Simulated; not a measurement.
# Au(111) / 3 layers Ti(0001) / Au(111): conductance against the functional, part 2 of 2

Aim: how far does the functional move the conductance of Au(111) / 3 layers Ti(0001) / Au(111), and what does each rung cost?

unnamed code; plane-wave DFT, LDA, PAW files; ballistic transport by layer matching (Landauer), zero bias (the session's first sound run).

So far, junction conductance per cell (G₀): step 2 (rung 1, LDA) 0.185; step 3 (PBEsol) 0.177; step 4 (PBE) 0.174. Also lead conductance per cell (G₀): 0.803 in steps 2, 3 and 4.

## 5. Rung 4

This rung of a ladder sets the functional to rpbe, with a cutoff of 420 eV.

This step: plane-wave DFT, RPBE, PAW files; ballistic transport by layer matching (Landauer), zero bias.

Input file input.yaml:

```yaml
crystal:
  lattice:
    - [2.8837582304, 0.0, 0.0]
    - [-1.4418791152, 2.4974078859, 0.0]
    - [0.0, 0.0, 26.1922599811]
  atoms:
    - { symbol: Au, position: [0.0, 0.0, 0.0449479872] }
    - { symbol: Au, position: [0.3333333333, 0.6666666667, 0.1348439617] }
    - { symbol: Au, position: [0.6666666667, 0.3333333333, 0.2247399362] }
    - { symbol: Au, position: [0.0, 0.0, 0.3146359107] }
    - { symbol: Ti, position: [0.3333333333, 0.6666666667, 0.4063892653] }
    - { symbol: Ti, position: [0.6666666667, 0.3333333333, 0.5] }
    - { symbol: Ti, position: [0.3333333333, 0.6666666667, 0.5936107347] }
    - { symbol: Au, position: [0.6666666667, 0.3333333333, 0.6853640893] }
    - { symbol: Au, position: [0.0, 0.0, 0.7752600638] }
    - { symbol: Au, position: [0.3333333333, 0.6666666667, 0.8651560383] }
    - { symbol: Au, position: [0.6666666667, 0.3333333333, 0.9550520128] }
kpoints:
  mp_grid: { grid: [13, 13, 1] }
hamiltonian:
  xc: rpbe
scf:
  occupations: { method: fermi_dirac, width: 0.1 }
output:
  transmission:
    leads: [[0, 1]]
    kmesh: [20, 20]
    e_range: [-0.27, 0.27]
    de: 0.036
```

Started as:

```bash
> dft run input.yaml --threads 4 --pin off --max-ram 8192MiB --backend cpu --events-out ev --progress --plain --runs-dir out
```

Numbers of over 12 decimals in the logs are rounded to 6 here.

Log:

```text
[...]
Crystal: 11 atoms, lattice volume = 188.635 Å³
Basis set: ecut = 420 eV, 3687 PW (Γ)
Bands: 113, of which v1, the nominal top of the filled ones, is band 94 counted from 1 (93 counted from 0)
Symmetry: 6 space group operations
[...]
k-points: 21 of 169 (time reversal used)
[...]
--- Transmission ---
  basis      : 61 plane waves across, 40 finite elements along
  points     : 44, standing for a mesh of 20 x 20
[...]
filled         : 48.2 meV over the level at which it is neutral
    channels       : 8.025000e-1 a spin
[...]
slowest decay  : 0.0674 /Å at (0.4500, 0.1000)
  junction   : crystal 0 to crystal 0, 0.70 to 24.54 Å
    transmission   : 1.608703e-1 a spin
[...]
resistance     : 4.3125e-3 Ω µm² beyond half of each lead's own
[key lines of the parts left out:]
SCF converged after 10 iterations
Free energy (F): -112820.066840 eV
Fermi energy:    18.806324 eV
```

It took 32 s on 4 threads of Arm Neoverse V1, shared host; peak memory 0.89 GiB; 2 min of CPU time.

Numbers from this step:

- free energy: -112820.0668 eV
- energy at zero smearing: -112819.9583 eV
- Fermi energy: 18.81 eV
- step of the lead's potential: 5.5 meV
- estimated errors of the lead's conductance: 0, 7.2, 0 % (band edges, k-mesh, distance from neutral)
- conductance of the junction: 1.83e14 S/m²
- junction conductance per cell: 0.1699 G₀
- estimated errors of the junction's conductance: 0.1, 0, 25, 5.7, 1.8 % (energy step, band edges, k-mesh, leads' steps, distance from neutral)
- area resistance that the stack adds (contact term taken off, spin by spin): 4.312 fΩ m²

The conductance of the junction is 1.8e14 S/m², 2.4 % under the 1.9e14 S/m² of the last finished run, within the error estimates, leads' steps apart, of 24 and 25 %.

## 6. Rung 5, cutoff 500 eV

This rung of a ladder sets the functional to r2scan, with a cutoff of 500 eV.

This step: plane-wave DFT, r2SCAN, PAW files; ballistic transport by layer matching (Landauer), zero bias.

input.yaml, as its differences from that of step 5:

```diff
@@ -20,3 +20,3 @@
 hamiltonian:
-  xc: rpbe
+  xc: r2scan
 scf:
```

Log:

```text
[...]
Crystal: 11 atoms, lattice volume = 188.635 Å³
Basis set: ecut = 500 eV, 4715 PW (Γ), exchange–correlation on 96×96×768 points (64 copies of the dense FFT grid, shifted against one another)
Bands: 113, of which v1, the nominal top of the filled ones, is band 94 counted from 1 (93 counted from 0)
Symmetry: 6 space group operations
[...]
k-points: 21 of 169 (time reversal used)
[...]
--- Transmission ---
  basis      : 73 plane waves across, 36 finite elements along
  points     : 44, standing for a mesh of 20 x 20
[...]
filled         : 61.5 meV over the level at which it is neutral
    channels       : 8.025000e-1 a spin
[...]
slowest decay  : 0.0963 /Å at (0.0500, 0.0000)
  junction   : crystal 0 to crystal 0, 0.70 to 24.54 Å
    transmission   : 1.362605e-1 a spin
[...]
resistance     : 5.4267e-3 Ω µm² beyond half of each lead's own
[key lines of the parts left out:]
SCF converged after 15 iterations
Free energy (F): -112821.634159 eV
Fermi energy:    18.601662 eV
```

The job ended after 57 s (4 threads; peak memory 1.4 GiB).

This step gave:

- free energy: -112821.6342 eV
- energy at zero smearing: -112821.5360 eV
- Fermi energy: 18.60 eV
- step of the lead's potential: 4.5 meV
- estimated errors of the lead's conductance: 0, 7.3, 0 % (band edges, k-mesh, distance from neutral)
- lead conductance per cell: 0.8025 G₀
- conductance of the junction: 1.52e14 S/m²
- junction conductance per cell: 0.1412 G₀
- estimated errors of the junction's conductance: 0, 0, 29.2, 4.5, 4.7 % (energy step, band edges, k-mesh, leads' steps, distance from neutral)
- area resistance that the stack adds (contact term taken off, spin by spin): 5.427 fΩ m²

The conductance of the junction is 1.5e14 S/m², 17 % under the 1.8e14 S/m² of the last finished run, within the error estimates, leads' steps apart, of 25 and 29 %.

## 7. All levels side by side

Times are for 4 threads of Arm Neoverse V1, shared host. The series side by side:

```csv
no.,rung,conductance of the junction (S/m²),"area resistance that the stack adds (contact term taken off, spin by spin) (fΩ m²)",time,memory (GiB)
1,lda,1.99e14,3.862,35 s,0.87
2,pbesol,1.90e14,4.099,33 s,0.88
3,pbe,1.87e14,4.181,33 s,0.88
4,rpbe,1.83e14,4.312,32 s,0.89
5,r2scan,1.52e14,5.427,57 s,1.4
```

The runs together. Transmission, zone mean against energy, zero at the Fermi level:

```csv
energy (eV),lda,pbesol,pbe,rpbe,r2scan
-0.270,0.321,0.309,0.304,0.297,0.236
-0.234,0.305,0.304,0.303,0.294,0.238
-0.198,0.267,0.256,0.247,0.241,0.172
-0.162,0.210,0.201,0.193,0.187,0.139
-0.126,0.186,0.174,0.170,0.165,0.129
-0.090,0.183,0.169,0.167,0.161,0.127
-0.054,0.220,0.189,0.188,0.176,0.124
-0.018,0.186,0.183,0.180,0.177,0.162
0.018,0.175,0.167,0.165,0.161,0.136
0.054,0.172,0.165,0.161,0.158,0.131
0.090,0.180,0.175,0.173,0.169,0.136
0.126,0.230,0.201,0.205,0.199,0.158
0.162,0.224,0.227,0.225,0.224,0.194
0.198,0.216,0.211,0.213,0.215,0.213
0.234,0.236,0.224,0.225,0.223,0.194
0.270,0.273,0.254,0.255,0.248,0.227
```

## 8. Summary of results

```
conductance, functional lda    : 0.1992×10¹⁵ S/m²
conductance, functional pbesol : 0.1902×10¹⁵ S/m²
conductance, functional pbe    : 0.1873×10¹⁵ S/m²
conductance, functional rpbe   : 0.1828×10¹⁵ S/m²
conductance, functional r2scan : 0.1519×10¹⁵ S/m²
```

**Reading.** Over the ladder the conductance spans 31 %. The choices span 31 % in the conductance and a factor of 1.8 in time; none of them is the reference. Spin-orbit coupling is left out, which matters for Au. The program's error estimates for the conductances, leads' steps apart, run from 23 to 29 %. Ti(0001) is compressed by 2.2 % in plane to fit Au(111), at its own atomic volume.

[Logs are printed without paths, hosts, clocks, repeated set-up lines and the standing remarks that a program may print on its own settings, such as how far it seeks lower states.]

[Hosts, paths, dates, database ids (printed as entryN), source tags and the programs' standing remarks are cut or masked in the printed files.]
